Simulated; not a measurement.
# Stack of 1T-SnS2 under 1T-ZnBr2, upper layer turned by 180° in a perpendicular field, part 2 of 2

Aim: how the stack of 1T-SnS2 under 1T-ZnBr2, upper layer turned by 180° screens a field along its normal, and what the field does to its bands. A positive field points along +c.

Plane-wave DFT, PBE-D3(BJ), built-in PAW.

So far. Step 2 (Relaxation): The lattice constant a goes from 3.507 to 3.696 Å.

**3. Single point, field 0, start network**

A sawtooth potential applies the field, turning back in the middle of the vacuum. With the dipole correction the typed value is the field outside the slab. The induced dipole is small, so the SCF threshold is tight.

The cell differs from the one that the last finished run ended in (c 46.442 → 27.062 Å).

input.yaml

```yaml
crystal:
  lattice:
    - [3.6962014657, 0.0, 0.0]
    - [-1.8481007329, 3.2010043668, 0.0]
    - [0.0, 0.0, 27.0615020303]
  atoms:
    - { symbol: S, position: [0.6666666667, 0.3333333333, 0.3325757746] }
    - { symbol: Sn, position: [0.0, 0.0, 0.3869960454] }
    - { symbol: S, position: [0.3333333333, 0.6666666667, 0.4413386709] }
    - { symbol: Br, position: [0.6666666667, 0.3333333333, 0.5560695495] }
    - { symbol: Zn, position: [0.3333333333, 0.6666666667, 0.6116382926] }
    - { symbol: Br, position: [0.0, 0.0, 0.6674242254] }
kpoints:
  mp_grid: { grid: [18, 18, 1] }
  band_path:
    path: [[0, 0, 0], [0.5, 0, 0], [0.33333333, 0.33333333, 0], [0, 0, 0]]
    npoints: 16
hamiltonian:
  xc: pbe
  dispersion: d3bj
scf:
  occupations: { method: fermi_dirac, width: 0.02585 }
  convergence: { dr2_threshold: 1.0e-10 }
efield:
  axis: 3
  dipole_correction: true
  ramp_position: 0.97
  ramp_width: 0.06
  amplitude: 0
output:
  dos: { projected: true, e_range: [-6, 5] }
  write_potential: true
  write_density: true
  volumetric_format: npy
  elf: true
```

On the command line:

```bash
> dft run input.yaml --threads 2 --pin off --max-ram 3072MiB --backend cpu --events-out ev --progress --plain --runs-dir out
```

Numbers of over 12 decimals in the logs are rounded to 6 here.

Output:

```text
[...]
Crystal: 6 atoms, lattice volume = 320.180 Å³
Basis set: ecut = 420 eV, 6295 PW (Γ)
Bands: 32, of which v1, the nominal top of the filled ones, is band 26 counted from 1 (25 counted from 0)
Symmetry: 6 space group operations
[...]
k-points: 37 of 324 (time reversal used)
[...]
SCF iter   1: F=—  HF=-16718.797585 eV  |F-HF|=—  |Δ(HF+E_count)|=         —  Δρ=8.81e-4  dr2=7.08e-3  ethr=1.77e-3  p=0.012 e·Å  D=6.61e-3 V/Å  ΔV_dip=-0.18 eV  dr2_dipole=1.06e-4  V_vac-E_F(+/−)=5.70/5.87 eV  ⟨swp⟩=12.8  Hψ=7639  notcnv=0  defer=3
efield: sawtooth ramp at fractional position 0.9700 (set: `efield.ramp_position`, or a place that a band, a saddle search or an elastic batch's reference lends), width 0.0600; the density the first Hamiltonian is built on has a dipole p = 0.012 e·Å; the dipole correction subtracts the counter field D = 6.61e-3 V/Å, which shifts the + side's vacuum level by -0.18 eV against the − side's; the planar-averaged density in the ramp window peaks in size at 5.6e-6 e/Å³
[...]
SCF iter   2: F=—  HF=-16718.798885 eV  |F-HF|=—  |Δ(HF+E_count)|=   1.30e-3  Δρ=5.22e-4  dr2=2.55e-3  ethr=1.36e-5  p=0.009 e·Å  D=4.94e-3 V/Å  ΔV_dip=-0.13 eV  dr2_dipole=8.68e-5  V_vac-E_F(+/−)=5.85/5.99 eV  ⟨swp⟩=2.9  Hψ=2715  notcnv=0  defer=73
[...]
SCF iter  11: F=-16718.799153 eV  HF=-16718.799153 eV  |F-HF|=4.00e-11  |Δ(HF+E_count)|=  5.57e-10  Δρ=1.49e-7  dr2=6.48e-11  ethr=1.00e-12  p=0.008 e·Å  D=4.52e-3 V/Å  ΔV_dip=-0.12 eV  dr2_dipole=2.98e-14  V_vac-E_F(+/−)=5.89/6.02 eV  ⟨swp⟩=11.0  Hψ=4047  notcnv=0
SCF 1 converged in 11 iterations: F = -16718.799153 eV  dr2 = 6.48e-11
[...]
NSCF: frozen V_eff on 49 k-points
efield: sawtooth ramp at fractional position 0.9700 (kept from the solve that this one continues, or follows in the run), width 0.0600; the density the first Hamiltonian is built on has a dipole p = 0.008 e·Å; the dipole correction subtracts the counter field D = 4.52e-3 V/Å, which shifts the + side's vacuum level by -0.12 eV against the − side's; the planar-averaged density in the ramp window peaks in size at 3.1e-6 e/Å³
WARN: The output density's exchange-correlation potential varies sharply where the density is thin. Do not read a vacuum level from v_tot or v_xc, or from such a field of the output density. On a cell that repeats whose density bears no net charge and no dipole along the vacuum's axis use v_es (v_loc + v_h of the components); under efield.dipole_correction with no amplitude use v_es + v_field, which holds any externa [...]
SCF converged after 11 iterations
Free energy (F): -16718.799153 eV
[...]
Internal energy: -16718.799153 eV  (E = F + TS)
E sigma→0 (E₀):  -16718.799153 eV
Fermi energy:    -0.665217 eV
Dipole field:    D = 0.004518 V/Å  (p = 0.007994 e·Å, saw-weighted, corrected)
Work function:   Φ+ = 5.8940 eV   Φ− = 6.0163 eV
Levels:          The Fermi level and band energies are counted from a zero that moves with the ramp; work functions are not
[...]
--- Band table (eV; the first three rows and the last of 37) ---
  k-point 0: bands = [... 22 lower, -1.6803, -1.6803, -1.5940, -1.5940, 0.8699, 2.1933, 2.3232, 3.9131, ... 2 higher]
  k-point 1: bands = [... 22 lower, -1.7791, -1.7142, -1.6715, -1.5504, 1.0265, 2.3084, 2.5049, 3.8612, ... 2 higher]
  k-point 2: bands = [... 22 lower, -2.0599, -1.8470, -1.6720, -1.4996, 1.3072, 2.5390, 2.9132, 3.8761, ... 2 higher]
  k-point 36: bands = [... 22 lower, -2.5143, -2.4010, -2.0717, -1.9537, 1.1908, 2.5840, 4.6964, 4.7365, ... 2 higher]
```

Run time: 96 s. Hardware: 2 threads of Intel Xeon at 2.50GHz (Skylake/Cascade Lake), shared host; peak memory 0.8 GiB.

The column dr2 measures how far the density is from self-consistency, as an energy; F and HF (Harris–Foulkes) agree once it is small.

Numbers from this step:

* gap on the k-mesh: 1.617 eV
* dipole along the normal: 0.007994 e·Å
* gap along the path: 1.615 eV
* smallest direct gap along the path: 1.836 eV
* step between the vacuum levels: -0.1223 eV
* ionisation energy, upper face: 6.718 eV
* electron affinity, upper face: 5.103 eV
* ionisation energy, lower face: 6.840 eV
* gap, the smaller of path and mesh: 1.615 eV

Running mean over a fixed 2.7 Å (it still follows the layers) of the planar mean; the ramp of the sawtooth is left out. Electron's electrostatic potential energy less the Fermi level against z:

z (Å), electron's electrostatic potential energy less the Fermi level (eV) and a bar from the least value:
```
      3.5       6.02 ##############################
      4.0       6.02 ##############################
      4.5       6.02 ##############################
      5.0       6.02 ##############################
      5.5       6.01 ##############################
      6.0       5.99 ##############################
      6.5       5.89 ##############################
      7.0       5.41 ############################
      7.5       3.90 ########################
      8.0       1.84 ###################
      8.5      -0.24 ##############
      9.0      -1.92 #########
      9.5      -3.15 ######
     10.0      -3.99 ####
     10.5      -4.17 ###
     11.0      -3.96 ####
     11.5      -3.04 ######
     12.0      -1.83 ##########
     12.5      -0.18 ##############
     13.0       1.42 ##################
     13.5       1.56 ##################
     14.0       0.16 ###############
     14.5      -1.51 ##########
     15.0      -3.19 ######
     15.5      -5.02 #
     16.0      -5.47 
     16.5      -5.01 #
     17.0      -5.34 
     17.5      -5.26 #
     18.0      -3.56 #####
     18.5      -1.73 ##########
     19.0       0.12 ###############
     19.5       2.84 ######################
     20.0       5.05 ###########################
     20.5       5.72 #############################
     21.0       5.86 ##############################
     21.5       5.89 ##############################
     22.0       5.89 ##############################
     22.5       5.89 ##############################
     23.0       5.89 ##############################
     23.5       5.89 ##############################
```

The density of states has structure finer than the step of the table below, so its rows give means over 0.25 eV, whole bins alone (the curve runs from -6 to 2.79 eV). Peaks (eV: height): -5.170: 9.14, -4.730: 8.38, -2.940: 8.08, -1.700: 20.2, -1.340: 13.5, -1.230: 14.7, -0.980: 15.0.

The density of states by energy, zero at the Fermi level of the run, which the smearing sets inside the gap; means over each step:

energy (eV), density of states (states/eV a cell) and a bar:
```
    -5.75        1.0 ###
    -5.50        0.0 
    -5.25        3.1 ########
    -5.00        3.4 #########
    -4.75        4.2 ###########
    -4.50        3.0 ########
    -4.25        3.0 ########
    -4.00        2.8 #######
    -3.75        2.7 #######
    -3.50        3.3 ########
    -3.25        4.1 ###########
    -3.00        6.3 ################
    -2.75        5.9 ###############
    -2.50        4.5 ############
    -2.25        3.3 #########
    -2.00        4.7 ############
    -1.75        8.8 #######################
    -1.50        5.2 #############
    -1.25       11.7 ##############################
    -1.00        8.2 #####################
    -0.75        0.3 #
    -0.50        0.0 
    -0.25        0.0 
     0.00        0.0 
     0.25        0.0 
     0.50        0.0 
     0.75        0.2 
     1.00        0.8 ##
     1.25        0.9 ##
     1.50        1.2 ###
     1.75        2.4 ######
     2.00        2.2 ######
     2.25        0.0 
     2.50        0.5 #
```

Projected DOS per atom over height of the atomic layer and energy from the Fermi level. Layers: S Sn S Br Zn Br from below.

Ten even steps from '_' (0.00 states/eV) to '@' (2.65 states/eV), each cell a mean:
```
________..__
____________
::--::______
......______
__..________
____________
____________
____________
____________
@@__@@--__--
**__####__##
==__--%%__@@
::__::==__==
--..--++__++
--::==++__++
::..::--__::
::..::::__::
......::__::
::::::::__::
______======
____________
......______
```
Columns: height of the atomic layer (Å) from 9 to 18.1 (not evenly spaced); rows upwards: energy from the Fermi level (eV) from -5.96 to 2.77.

Electronic bands along the path, in eV, zero at the Fermi level of the run, which the smearing sets inside the gap:

| point | band 23 | band 24 | band 25 | band 26 | band 27 | band 28 | band 29 | band 30 |
| --- | --- | --- | --- | --- | --- | --- | --- | --- |
| Γ | -1.02 | -1.02 | -0.93 | -0.93 | 1.54 | 2.86 | 2.99 | 4.58 |
| halfway | -1.82 | -1.14 | -1.11 | -0.88 | 1.73 | 3.39 | 4.11 | 5.30 |
| M | -1.61 | -1.28 | -1.24 | -1.04 | 0.79 | 2.44 | 3.96 | 5.20 |
| halfway | -1.76 | -1.69 | -1.32 | -1.22 | 1.52 | 2.96 | 4.99 | 5.35 |
| K | -1.85 | -1.74 | -1.41 | -1.29 | 1.86 | 3.25 | 5.36 | 5.40 |
| halfway | -1.72 | -1.61 | -1.38 | -0.97 | 2.02 | 3.54 | 4.74 | 5.17 |
| Γ | -1.02 | -1.02 | -0.93 | -0.93 | 1.54 | 2.86 | 2.99 | 4.58 |

Valence density in the ca plane at fractional y = 0.000, with atoms of Sn and Br within 0.2 Å of it. It is the smooth field of the valence electrons, not physical close to the nuclei.

Values in units of 1e0 e/Å³, 6 rows by 16 columns, each cell a mean:
```
0.0 0.0 0.0 0.0 0.0 0.0 0.0 0.2 4.2 2.9 0.1 0.0 0.0 0.0 0.1 0.6
0.0 0.0 0.0 0.0 0.0 0.0 0.1 0.2 0.4 0.4 0.2 0.0 0.1 0.2 0.1 0.3
0.0 0.0 0.0 0.0 0.0 0.0 0.1 0.3 0.2 0.2 0.3 0.1 0.1 0.4 0.3 0.2
0.0 0.0 0.0 0.0 0.0 0.0 0.1 0.3 0.2 0.2 0.3 0.1 0.1 0.3 0.2 0.2
0.0 0.0 0.0 0.0 0.0 0.0 0.0 0.2 0.9 0.7 0.1 0.0 0.0 0.1 0.1 0.4
0.0 0.0 0.0 0.0 0.0 0.0 0.0 0.2 6.2 4.2 0.1 0.0 0.0 0.0 0.1 0.6
```
Columns run along c (16.0 Å, from fractional 0.06 to 0.66 of the cell), rows up along a (3.7 Å). Atoms in or near the plane, at fractional coordinates: Sn at (0.39, 0.00).

Electrostatic potential energy in the ca plane at fractional y = 0.000, with atoms of Sn and Br within 0.2 Å of it. With pseudopotentials it is smooth inside the atoms' cores, unlike the true potential.

Values in eV, 6 rows by 16 columns, each cell a mean:
```
  5   5   5   1 -10  -6  -3   4   5   4   3  -3 -30 -14   5   5
  5   5   5   2  -7 -10   0   4   4   2   1   0  -7   1   5   5
  5   5   4   0   0   0  -1   3   4  -1  -1  -1   3   4   5   5
  5   5   4   0  -1  -1   0   3   4   0  -1  -1   2   4   5   5
  5   5   5   2 -10 -13   0   4   5   3   2   0 -16  -4   5   5
  5   5   5   1  -8  -2  -4   4   5   4   4  -5 -31 -17   5   5
```
Columns run along c (16.0 Å, from fractional 0.20 to 0.79 of the cell; values clipped at the 3rd and 97th percentile), rows up along a (3.7 Å). Atoms in or near the plane, at fractional coordinates: Sn at (0.39, 0.00), Br at (0.67, 0.00).

ELF in the ca plane at fractional y = 0.000, with atoms of Sn and Br within 0.2 Å of it. It is the smooth field of the valence electrons, not physical close to the nuclei.

Ten even steps from '0' (0.00) to '9' (0.84), each cell a mean:
```
00000000000000000000122000221000000000001598
00000000000000000012333212333210000122101379
00000000000000001245654222356531003566421148
00000000000000013578875323578862015888731113
00000000000000024788885212588873016999731111
00000000000000014688875312578873016899731112
00000000000000002467764323467652014777531136
00000000000000000123443222344320001344211269
00000000000000000001222101222100000000001489
00000000000000000000122000221000000000001597
```
Columns run along c (16.0 Å, from fractional 0.06 to 0.66 of the cell), rows up along a (3.7 Å). Atoms in or near the plane, at fractional coordinates: Sn at (0.39, 0.00).

The gap is 1.62 eV, with the valence edge 6.72 eV and the conduction edge 5.10 eV under the upper vacuum level.

**4. Atoms held, field 0.1 V/Å**

Edit input.yaml of step 3 so:

```diff
@@ -26,7 +26,6 @@
   dipole_correction: true
-  ramp_position: 0.97
-  ramp_width: 0.06
-  amplitude: 0
+  ramp_position: 0.9594
+  ramp_width: 0.0868
+  amplitude: 0.1
 output:
-  dos: { projected: true, e_range: [-6, 5] }
   write_potential: true
@@ -34,2 +33 @@
   volumetric_format: npy
-  elf: true
```

Output:

```text
[...]
Crystal: 6 atoms, lattice volume = 320.180 Å³
Basis set: ecut = 420 eV, 6295 PW (Γ)
Bands: 32, of which v1, the nominal top of the filled ones, is band 26 counted from 1 (25 counted from 0)
Symmetry: 6 space group operations
[...]
k-points: 37 of 324 (time reversal used)
[...]
k-point 0: bands = [... 22 lower, -1.6823, -1.6823, -1.6017, -1.6017, 0.8008, 2.1961, 2.3066, 3.8392, ... 2 higher]
  k-point 1: bands = [... 22 lower, -1.7961, -1.7114, -1.6461, -1.5867, 0.9562, 2.3525, 2.4474, 3.7854, ... 2 higher]
  k-point 2: bands = [... 22 lower, -2.0609, -1.8698, -1.6267, -1.5569, 1.2343, 2.5919, 2.8469, 3.7948, ... 2 higher]
  k-point 36: bands = [... 22 lower, -2.4896, -2.3318, -2.1390, -2.0072, 1.1169, 2.6425, 4.6341, 4.6592, ... 2 higher]
[key lines of the parts left out:]
SCF converged after 13 iterations
Free energy (F): -16718.803047 eV
Fermi energy:    -0.729396 eV
Dipole field:    D = 0.039500 V/Å  (p = 0.069892 e·Å, saw-weighted, corrected)
```

The job ended after 1.7 min (2 threads; peak memory 0.78 GiB; 3.1 min of CPU time).

The dipole is 0.0699 e·Å, 0.0619 e·Å from its value without field, and the gap 1.603 eV.

**5. Atoms held, field -0.1 V/Å**

Edit input.yaml of step 4 so:

```diff
@@ -28,3 +28,3 @@
   ramp_width: 0.0868
-  amplitude: 0.1
+  amplitude: -0.1
 output:
```

Output:

```text
[...]
Crystal: 6 atoms, lattice volume = 320.180 Å³
Basis set: ecut = 420 eV, 6295 PW (Γ)
Bands: 32, of which v1, the nominal top of the filled ones, is band 26 counted from 1 (25 counted from 0)
Symmetry: 6 space group operations
[...]
k-points: 37 of 324 (time reversal used)
[...]
k-point 0: bands = [... 22 lower, -1.7355, -1.7355, -1.5238, -1.5238, 0.9378, 2.1447, 2.3857, 3.8921, ... 2 higher]
  k-point 1: bands = [... 22 lower, -1.8194, -1.7287, -1.6444, -1.4789, 1.0959, 2.2510, 2.5755, 3.9323, ... 2 higher]
  k-point 2: bands = [... 22 lower, -1.9999, -1.8117, -1.7297, -1.4278, 1.3801, 2.4803, 2.9841, 3.9543, ... 2 higher]
  k-point 36: bands = [... 22 lower, -2.5475, -2.4703, -2.0038, -1.8910, 1.2652, 2.5249, 4.7564, 4.8140, ... 2 higher]
[key lines of the parts left out:]
SCF converged after 13 iterations
Free energy (F): -16718.801445 eV
Fermi energy:    -0.593169 eV
Dipole field:    D = -0.030420 V/Å  (p = -0.053826 e·Å, saw-weighted, corrected)
```

Elapsed: 89 s, on 2 threads; peak memory 0.77 GiB; 2.8 min of CPU time.

The dipole is -0.0538 e·Å, -0.0618 e·Å from its value without field, and the gap 1.617 eV.

**6. Response, atoms held**

This step: plane-wave DFT, PBE-D3(BJ), built-in PAW; response to a field along the normal, atoms held.

The dipoles give the slope, and the difference of two potentials shows where the field is screened.

Numbers from this step:

```
equivalent conductor thickness p/(ε₀AE) : 9.461 Å
distance between the outer atoms        : 9.062 Å
```

Dipole of the cell against applied field:

| applied field (V/Å) | dipole of the cell (e·Å) |
| --- | --- |
| -0.1000 | -0.0538 |
| 0.0000 | 0.00799 |
| 0.1000 | 0.0699 |

Local field over the applied field, running mean. From the potentials at -0.1 and 0.1 V/Å; running mean over 2.8 Å. Local field over applied field against z:

| z (Å) | local field over applied field |
| --- | --- |
| 5 | 0.997 |
| 6 | 0.970 |
| 7 | 0.819 |
| 8 | 0.513 |
| 9 | 0.218 |
| 10 | 0.0777 |
| 11 | 0.0799 |
| 12 | 0.201 |
| 13 | 0.344 |
| 14 | 0.343 |
| 15 | 0.219 |
| 16 | 0.146 |
| 17 | 0.144 |
| 18 | 0.231 |
| 19 | 0.486 |
| 20 | 0.794 |
| 21 | 0.965 |
| 22 | 0.996 |

The induced electron density oscillates, so the rows of the table below give means over windows of 2.96 Å about each position, cut where the curve ends. Its maxima inside the range that stand out by 2 % of the span (Å: e/Å³ per V/Å): 8.0: 0.00354, 11.0: 9.5e-4, 14.2: 0.00269, 17.2: 0.00151. Its minima: 9.9: -9.5e-4, 12.7: -0.00269, 15.9: -0.00152, 19.0: -0.00367.

Electrons, planar mean, per unit field. Induced electron density against z; means over each step:

| z (Å) | induced electron density (e/Å³ per V/Å) |
| --- | --- |
| 5.57 | 1.6e-4 |
| 8.53 | 0.00157 |
| 11.49 | -7.2e-4 |
| 14.45 | 6.1e-4 |
| 17.41 | -4.7e-4 |
| 20.37 | -0.00114 |

The smaller of the gaps on the path and on the k-mesh, counted as 0 under 0.03 eV. The gap by applied field:

| applied field (V/Å) | gap (eV) |
| --- | --- |
| -0.1000 | 1.62 |
| 0.0000 | 1.62 |
| 0.1000 | 1.60 |

By hand: between -0.1 and 0.1 V/Å the dipole changes by 0.1237 e·Å, a slope of 0.6186 e·Å²/V. A perfect conductor of thickness t has p = ε₀AEt, so t = 180.95 × 0.6186 / 11.832 = 9.46 Å (e/ε₀ = 180.95 V·Å, A in Å²).

The induced dipole is that of a conductor 9.46 Å thick.

**7. Outcome**

| Item | Value |
| --- | --- |
| gap without field | 1.62 eV |
| ionisation energy, upper face | 6.72 eV |
| electron affinity, upper face | 5.10 eV |
| step between the vacuum levels | -0.122 eV |
| equivalent conductor thickness, atoms held | 9.46 Å |

**Reading.** The induced dipole equals that of a perfect conductor 9.46 Å thick, while the outer atoms lie 9.06 Å apart; an out-of-plane ε follows only once a thickness t is chosen, by 1 − 1/ε = 9.46 Å / t. The two faces differ: the vacuum level above lies 0.12 eV lower than the one below. The gap goes from 1.62 eV to 1.62 eV at -0.1 V/Å. Semilocal functionals give gaps that are too small, and excitons are not included. Spin-orbit coupling is left out, which matters for the bands of elements this heavy.

[Logs are printed without paths, hosts, clocks, repeated set-up lines and the standing remarks that a program may print on its own settings, such as how far it seeks lower states.]

[Hosts, paths, dates, database ids (printed as entryN), source tags and the programs' standing remarks are cut or masked in the printed files.]

[Maps of the electrostatic potential energy from the program leave out the sawtooth potential of an applied field or a dipole correction, so their vacuum need not be flat; planar profiles and work functions include it.]

[The density of states shown here was stored with 400 of the rows of the run's finer table, so its peaks can read low, often by over a quarter, or be missed, and its means over a window can be off by a tenth or more.]
